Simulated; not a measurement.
## IrCl3 (honeycomb trihalide sheet): how robust is the cRPA U?

What does U in IrCl3 (honeycomb trihalide sheet) depend on besides the window?

Method: constrained RPA on LDA, plane waves, PAW.

### 1. Starting point

The cell holds 8 atoms: 2 Ir and 6 Cl. Cell: a = 5.964 Å, b = 5.964 Å, c = 29.523 Å, α = 90.0°, β = 90.0°, γ = 120.0°. Vacuum lies along c.

The structure was relaxed with LDA. The structure was generated from a model, not taken from a measurement. The runs that relaxed it are not among those shown. The program's search for lower electronic states was switched off, so nothing shows that the state found is the lowest. Spin-orbit coupling is left out unless a step names it. The default PAW set here is soft_2. Its files were made with PBE. The Coulomb interaction is cut off across the vacuum.

### 2. Base: Ir eg, bands c1 to c4, 6×6×1 mesh, medium accuracy

Constrained RPA screens the interaction with every transition except those inside the target bands, which a later many-body model would treat itself.

The input, input.yaml:

```yaml
crystal:
  lattice:
    - [-2.43499084, 4.86998168, 2.43499084]
    - [4.86998168, -2.43499084, 2.43499084]
    - [17.04522747, 17.04522747, -17.04522747]
  atoms:
    - { symbol: Ir, position: [0.3333333333, 0.6666666667, 0.3194369174] }
    - { symbol: Ir, position: [0.6666666667, 0.3333333333, 0.3194369174] }
    - { symbol: Cl, position: [0.3499769952, 0.0, 0.3624671118] }
    - { symbol: Cl, position: [0.0, 0.3499769952, 0.3624671118] }
    - { symbol: Cl, position: [0.6500230048, 0.6500230048, 0.3624671118] }
    - { symbol: Cl, position: [0.6500230048, 0.0, 0.2764067231] }
    - { symbol: Cl, position: [0.0, 0.6500230048, 0.2764067231] }
    - { symbol: Cl, position: [0.3499769952, 0.3499769952, 0.2764067231] }
  periodic: [true, true, false]
kpoints:
  mp_grid: { grid: [6, 6, 1] }
hamiltonian:
  xc: lda
scf:
  occupations: { method: gaussian, width: 0.08 }
  n_extra_bands: 24
  max_iter: 150
  lower_state_search: "off"
output:
  crpa:
    kmesh: [6, 6, 1]
    target_bands: [c1, c4]
    projections: [{ species: Ir, l: d, shell: 5, orbitals: [dz2, dx2-y2] }]
  local_orbitals:
    kmesh: [12, 12, 1]
    orbitals: [{ species: Ir, l: d, shell: 5, orbitals: [dz2, dx2-y2] }]
    window: { bands: [c1, c4] }
    seedname: lo
```

On the command line:

```
$ dft run input.yaml --threads 4 --pin off --max-ram 14745MiB --backend cpu --events-out ev --progress --plain --runs-dir out
```

Numbers of over 12 decimals in the logs are rounded to 6 here.

Output:

```text
scf.n_extra_bands = 24 over 38 filled bands (N_el = 76.0): the run solves 62 bands
Engine: dft, aarch64-unknown-linux-gnu
Pseudopotentials: kind: paw
Pseudopotential: Ir, paw, valence charge 17, recommended cutoff 420 eV (normal), Ir.paw
Pseudopotential: Cl, paw, valence charge 7, recommended cutoff 420 eV (normal), Cl.paw
Functional definition: SPW92
  exchange = slater_x
  correlation = pw_c
Crystal: 8 atoms, lattice volume = 909.578 Å³
Basis set: ecut = 420 eV, 17703 PW (Γ)
Bands: 62, of which v1, the nominal top of the filled ones, is band 38 counted from 1 (37 counted from 0)
Symmetry: 12 space group operations
Space group: P-31m (ITA 162), of the structure as read, at distance tolerance 9.7e-5 Å
k-points: 7 of 36
Non-local potential: Ir, projectors of the file, l = 0: 3, l = 1: 2, l = 2: 2, l = 3: 1
Non-local potential: Cl, projectors of the file, l = 0: 2, l = 1: 2, l = 2: 2
PAW form: soft (Blöchl's): semilocal exchange-correlation on the pseudo side does not see the compensation charge
PAW frozen core: Ir, regenerated for the run's functional, and the local potential with it (the file was generated under x = pbe(κ = 0.804, μ = 0.219515), c = pbe(β = 0.066725))
PAW frozen core: Cl, regenerated for the run's functional, and the local potential with it (the file was generated under x = pbe(κ = 0.804, μ = 0.219515), c = pbe(β = 0.066725))
PAW one-centre angular grid: Ir, 590 points (default); XC on 64 Gauss nodes
PAW one-centre angular grid: Cl, 110 points (default); XC on 64 Gauss nodes
Initial density: superposition of atomic densities (neutral atoms: chi_scale 0, normalization atom), corrected by the library's trained network
Initial wavefunctions: pseudopotential atomic-orbital guess
Functional: x = slater, c = lda
SCF iter   1: F=—  HF=-29595.058195 eV  |F-HF|=—  |Δ(HF+E_count)|=         —  Δρ=3.31e-3  dr2=1.10e-1  ethr=1.77e-3  ⟨swp⟩=11.9  Hψ=3233  notcnv=0  defer=81
preconditioner: auto → Resta (q_TF=auto, 1.804 Å⁻¹)  ε∞=1.5  [insulator: Δε(μ)=2.109 eV  Ē_g=12.862 eV  σ=0.080 eV  W_gap=1.00  n_scr=94 (ndim 8)  ℏωp=9.5 eV  f_vac=0.789  D(μ)=0.00/eV (n_scr^D=0)  ε∞_Penn≈1.5  vacuum switching on, ρ_ref=1.2e-2 e/Å³]
SCF iter   2: F=—  HF=-29595.048540 eV  |F-HF|=—  |Δ(HF+E_count)|=   9.66e-3  Δρ=2.10e-3  dr2=5.45e-2  ethr=1.45e-4  ⟨swp⟩=3.4  Hψ=957  notcnv=0  defer=126
SCF iter   3: F=—  HF=-29595.039300 eV  |F-HF|=—  |Δ(HF+E_count)|=   9.24e-3  Δρ=1.07e-3  dr2=6.22e-3  ethr=7.17e-5  ⟨swp⟩=2.0  Hψ=490  notcnv=0  defer=126
SCF iter   4: F=—  HF=-29595.039569 eV  |F-HF|=—  |Δ(HF+E_count)|=   2.70e-4  Δρ=2.38e-4  dr2=2.78e-4  ethr=8.19e-6  ⟨swp⟩=2.3  Hψ=493  notcnv=0  defer=126
[...]
cRPA screening: q 12/36 (q-point 8)
cRPA screening: q 14/36 (q-point 9)
cRPA screening: q 18/36 (q-point 10)
cRPA screening: q 22/36 (q-point 11)
cRPA screening: q 26/36 (q-point 12)
cRPA screening: q 28/36 (q-point 15)
cRPA screening: q 30/36 (q-point 16)
cRPA screening: q 34/36 (q-point 17)
cRPA screening: q 36/36 (q-point 22)
SCF converged after 7 iterations
Free energy (F): -29595.039774 eV
Harris-Foulkes:  -29595.039774 eV  (|F-HF|=5.32e-8)
Internal energy: -29595.039774 eV  (E = F + TS)
E sigma→0 (E₀):  -29595.039774 eV
Fermi energy:    -5.200917 eV
--- Per-component energies (eV) ---
  E_band       = -1775.040548
  E_kinetic    = 2219.173362
  E_local      = -110347.377874  (includes V_loc(G=0)·N_el)
  E_nonlocal   = 343.295184
  E_hartree    = 53900.763497
  E_xc         = -1165.427477
  E_vxc        = -1324.717695  (∫ρ·V_xc dr)
  E_paw        = -21658.862440  (= ΣΔE_a)
  E_vpaw       = -466.902987  (= ΣTr[D̂ρ^β])
  E_aug_tail   = 0.000678  (compensation charges beyond the density's cutoff)
  E_ewald      = 47111.429141
  E_core_change = 1.966155  (= ΣΔE_core)
  E_smearing   = -0.000000  (= −TS)
  E_closure    = 0.000000  (closes the sum)
  Σ components = -29595.039774   (vs F -29595.039774, Δ=0.00e0)
--- Band table (eV; the first three rows and the last of 7) ---
  k-point 0: bands = [... 34 lower, -7.0117, -6.7011, -6.3697, -6.3697, -4.0181, -4.0181, -3.7172, -3.7172, ... 20 higher]
  k-point 1: bands = [... 34 lower, -6.8870, -6.5789, -6.4192, -6.3672, -4.0425, -4.0198, -3.8647, -3.7371, ... 20 higher]
  k-point 2: bands = [... 34 lower, -6.8620, -6.5177, -6.3573, -6.2994, -4.0881, -4.0719, -3.9142, -3.8051, ... 20 higher]
  k-point 6: bands = [... 34 lower, -6.8942, -6.6536, -6.3269, -6.3269, -4.0658, -3.9611, -3.9611, -3.7126, ... 20 higher]
  ° read free of the cell's end (the report's vacuum.weakly_bound_levels)
  °? not known for the slab's own: over its row's bound_up_to_ev there, or no deeper under its free states than its continued_xc_part_ev in size
--- cRPA (band scheme, projected local orbitals): target bands 39..42 (1-based), 4 Wannier function(s), 6×6×1 mesh, 84 bands' worth read of 89 solved, ecut_chi 136.0 eV, v(q+G=0) probe_charge, pair densities all_electron ---
  χ-basis size per q: N_G = 3228..3297
  window electrons = 0.0000, filled by tetrahedron_uncorrected; constrained ε̄⁻¹(q = 0, 0) head = 0.714615; min gauge Gram eig = 0.4407
  Kanamori averages over each shell's own Wannier functions (sites counted from 0, functions from 1):
  Each shell's averages of U are screened by what lies outside the whole window alone: parameters of one model of all the shells.
    Site 0, 5D, 2 of 5 d orbitals (Wannier functions 1, 2; wannier90's mr 1, 4):
      screened: U = 3.0508 eV, U' = 2.5265 eV, J = 0.2621 eV
      screened, to within: U = 1.3e-2 eV, U' = 1.3e-2 eV, J = 6.0e-4 eV
      bare: V = 8.8865 eV, V' = 7.9908 eV, J = 0.4479 eV
    Site 1, 5D, 2 of 5 d orbitals (Wannier functions 3, 4; wannier90's mr 1, 4):
      screened: U = 3.0508 eV, U' = 2.5265 eV, J = 0.2621 eV
      screened, to within: U = 1.3e-2 eV, U' = 1.3e-2 eV, J = 6.0e-4 eV
      bare: V = 8.8865 eV, V' = 7.9908 eV, J = 0.4479 eV
  Hermiticity witness max|P − P†| over intra, direct and exchange elements: 3.55e-15 eV (screened), 2.92e-17 eV (bare)
  Reality witness max|Im| over intra, direct and exchange elements: 9.07e-17 eV (screened), 2.36e-16 eV (bare)
```

Elapsed: 18 min, on 4 threads of Arm Neoverse V2, shared host; peak memory 5.7 GiB; 69 min of CPU time.

Numbers from this step:

- U: 3.051 eV
- U prime (inter-orbital): 2.527 eV
- J: 0.2621 eV
- bare V: 8.886 eV
- bare J: 0.4479 eV
- stated bound on U: 0.01259 eV
- U over bare V: 0.3433
- electrons in the window: 0
- head of the constrained inverse dielectric matrix: 0.7146
- least eigenvalue of the projection's overlap: 0.4407
- target functions: 4
- bands in the sums: 84
- r.m.s. miss of the model bands: 4.54e-7 eV
- width of the target bands: 0.4452 eV
- weight of the projected orbitals in the window: 0.5035

On the Ir eg shell, screening brings the on-site interaction from 8.9 eV down to U = 3.05 eV.

### 3. Changed: 3×3×1 mesh

input.yaml: that of step 2 with these lines changed.

```diff
@@ -26,9 +26,4 @@
   crpa:
-    kmesh: [6, 6, 1]
+    kmesh: [3, 3, 1]
     target_bands: [c1, c4]
     projections: [{ species: Ir, l: d, shell: 5, orbitals: [dz2, dx2-y2] }]
-  local_orbitals:
-    kmesh: [12, 12, 1]
-    orbitals: [{ species: Ir, l: d, shell: 5, orbitals: [dz2, dx2-y2] }]
-    window: { bands: [c1, c4] }
-    seedname: lo
```

Output:

```text
[...]
Crystal: 8 atoms, lattice volume = 909.578 Å³
Basis set: ecut = 420 eV, 17703 PW (Γ)
Bands: 62, of which v1, the nominal top of the filled ones, is band 38 counted from 1 (37 counted from 0)
Symmetry: 12 space group operations
[...]
k-points: 7 of 36
[...]
SCF iter   1: F=—  HF=-29595.058195 eV  |F-HF|=—  |Δ(HF+E_count)|=         —  Δρ=3.31e-3  dr2=1.10e-1  ethr=1.77e-3  ⟨swp⟩=11.9  Hψ=3233  notcnv=0  defer=81
[...]
SCF iter   7: F=-29595.039774 eV  HF=-29595.039774 eV  |F-HF|=5.32e-8  |Δ(HF+E_count)|=   1.57e-7  Δρ=2.35e-6  dr2=8.41e-8  ethr=1.32e-10  ⟨swp⟩=30.6  Hψ=3876  notcnv=0
SCF 1 converged in 7 iterations: F = -29595.039774 eV  dr2 = 8.41e-8
[...]
NSCF: frozen V_eff on 3 k-points
[...]
cRPA screening: q 1/9
cRPA screening: q 2/9
cRPA screening: q 6/9 (q-point 5)
cRPA screening: q 8/9 (q-point 6)
SCF converged after 7 iterations
Free energy (F): -29595.039774 eV
[...]
Internal energy: -29595.039774 eV  (E = F + TS)
E sigma→0 (E₀):  -29595.039774 eV
Fermi energy:    -5.200917 eV
[...]
--- Band table (eV; the first three rows and the last of 7) ---
  k-point 0: bands = [... 34 lower, -7.0117, -6.7011, -6.3697, -6.3697, -4.0181, -4.0181, -3.7172, -3.7172, ... 20 higher]
  k-point 1: bands = [... 34 lower, -6.8870, -6.5789, -6.4192, -6.3672, -4.0425, -4.0198, -3.8647, -3.7371, ... 20 higher]
  k-point 2: bands = [... 34 lower, -6.8620, -6.5177, -6.3573, -6.2994, -4.0881, -4.0719, -3.9142, -3.8051, ... 20 higher]
  k-point 6: bands = [... 34 lower, -6.8942, -6.6536, -6.3269, -6.3269, -4.0658, -3.9611, -3.9611, -3.7126, ... 20 higher]
  ° read free of the cell's end (the report's vacuum.weakly_bound_levels)
[...]
χ-basis size per q: N_G = 3228..3297
[...]
Site 0, 5D, 2 of 5 d orbitals (Wannier functions 1, 2; wannier90's mr 1, 4):
      screened: U = 3.0629 eV, U' = 2.5384 eV, J = 0.2622 eV
      screened, to within: U = 1.4e-2 eV, U' = 1.4e-2 eV, J = 6.8e-4 eV
      bare: V = 8.9330 eV, V' = 8.0372 eV, J = 0.4479 eV
    Site 1, 5D, 2 of 5 d orbitals (Wannier functions 3, 4; wannier90's mr 1, 4):
      screened: U = 3.0629 eV, U' = 2.5384 eV, J = 0.2622 eV
      screened, to within: U = 1.4e-2 eV, U' = 1.4e-2 eV, J = 6.8e-4 eV
      bare: V = 8.9330 eV, V' = 8.0372 eV, J = 0.4479 eV
[...]
```

It took 3.3 min on 4 threads; peak memory 4.9 GiB.

This step gave:

```yaml
u: 3.063 eV
u_prime_inter_orbital: 2.538 eV
j: 0.2622 eV
bare_v: 8.933 eV
bare_j: 0.4479 eV
stated_bound_on_u: 0.01370 eV
u_over_bare_v: 0.3429
electrons_in_the_window: 0
head_of_the_constrained_inverse_dielectric_matrix: 0.6778
least_eigenvalue_of_the_projection_s_overlap: 0.4407
target_functions: 4
bands_in_the_sums: 84
width_of_the_target_bands: 0.4452 eV
weight_of_the_projected_orbitals_in_the_window: 0.5035
```

On the Ir eg shell, screening brings the on-site interaction from 8.9 eV down to U = 3.06 eV.

### 4. Changed: orbitals of another atom

input.yaml: that of step 3 with these lines changed.

```diff
@@ -26,4 +26,4 @@
   crpa:
-    kmesh: [3, 3, 1]
+    kmesh: [6, 6, 1]
     target_bands: [c1, c4]
-    projections: [{ species: Ir, l: d, shell: 5, orbitals: [dz2, dx2-y2] }]
+    projections: [{ species: Cl, l: p }]
```

Output:

```text
Error: invalid value for `output.crpa.projections`: 18 orbital(s) selected but the target window spans 4 band(s); name one orbital per band of it
```

The job ended after 0.11 s (4 threads; peak memory 0.084 GiB).

The program refused the input before any cycle.

The program's message: “Error: invalid value for `output.crpa.projections`: 18 orbital(s) selected but the target window spans 4 band(s); name one orbital per band of it”

The fault put into this input: trial orbitals that do not match the target bands.

### 5. Changed: PBE

This step: constrained RPA on PBE, plane waves, PAW.

input.yaml: that of step 4 with these lines changed.

```diff
@@ -18,3 +18,3 @@
 hamiltonian:
-  xc: lda
+  xc: pbe
 scf:
@@ -28,2 +28,2 @@
     target_bands: [c1, c4]
-    projections: [{ species: Cl, l: p }]
+    projections: [{ species: Ir, l: d, shell: 5, orbitals: [dz2, dx2-y2] }]
```

Output:

```text
[...]
Crystal: 8 atoms, lattice volume = 909.578 Å³
Basis set: ecut = 420 eV, 17703 PW (Γ)
Bands: 62, of which v1, the nominal top of the filled ones, is band 38 counted from 1 (37 counted from 0)
Symmetry: 12 space group operations
[...]
k-points: 7 of 36
[...]
screened: U = 3.1742 eV, U' = 2.6361 eV, J = 0.2691 eV
      screened, to within: U = 1.4e-2 eV, U' = 1.4e-2 eV, J = 6.2e-4 eV
      bare: V = 9.0227 eV, V' = 8.1174 eV, J = 0.4527 eV
    Site 1, 5D, 2 of 5 d orbitals (Wannier functions 3, 4; wannier90's mr 1, 4):
      screened: U = 3.1742 eV, U' = 2.6361 eV, J = 0.2691 eV
      screened, to within: U = 1.4e-2 eV, U' = 1.4e-2 eV, J = 6.2e-4 eV
      bare: V = 9.0227 eV, V' = 8.1174 eV, J = 0.4527 eV
[...]
[key lines of the parts left out:]
SCF converged after 6 iterations
Free energy (F): -30351.388617 eV
Fermi energy:    -4.934667 eV
```

The job ended after 18 min (4 threads; peak memory 5.7 GiB; 68 min of CPU time).

This step gave:

```
U                                                 : 3.174 eV
U prime (inter-orbital)                           : 2.636 eV
J                                                 : 0.2691 eV
bare V                                            : 9.023 eV
bare J                                            : 0.4527 eV
stated bound on U                                 : 0.01361 eV
U over bare V                                     : 0.3518
electrons in the window                           : 0
head of the constrained inverse dielectric matrix : 0.7266
least eigenvalue of the projection's overlap      : 0.4509
target functions                                  : 4
bands in the sums                                 : 84
width of the target bands                         : 0.4147 eV
weight of the projected orbitals in the window    : 0.5115
```

On the Ir eg shell, screening brings the on-site interaction from 9.0 eV down to U = 3.17 eV.

### 6. Side by side

Times are wall times on 4 threads of Arm Neoverse V2, shared host, good to a factor of about two.

```csv
run,bare V (eV),U (eV),J (eV),bound on U (eV),width (eV),time
target window,8.89,3.051,0.262,0.0126,0.45,18 min
3×3×1 mesh,8.93,3.063,0.262,0.0137,0.45,3.3 min
PBE,9.02,3.174,0.269,0.0136,0.41,18 min
```

### 7. What came out

| Quantity | Value |
| --- | --- |
| target window | U 3.05 eV, J 0.26 eV |
| 3×3×1 mesh | U 3.06 eV, J 0.26 eV |
| PBE | U 3.17 eV, J 0.27 eV |

In words: 3×3×1 mesh moves U by +0.01 eV (within the solver's bounds, for the mean over orbitals) at 0.19 times the time. PBE moves U by +0.12 eV. The printed bound covers the solver alone, not the mesh, and no denser mesh than the base was run. The parent state is non-magnetic and the interaction static (zero frequency); U depends on the window and the orbitals, so it belongs to this model alone. Spin-orbit coupling, which is strong for atoms this heavy, is left out.

[Paths, hosts, dates, memory and timing lines, banners, echoed tables and standing remarks are left out of the program output.]

[Logs are printed without paths, hosts, clocks, repeated set-up lines and the standing remarks that a program may print on its own settings, such as how far it seeks lower states.]

[Runs of the session that timed out or met a known fault of the program may be left out.]

[Hosts, paths, dates, database ids (printed as entryN), source tags and the programs' standing remarks are cut or masked in the printed files.]
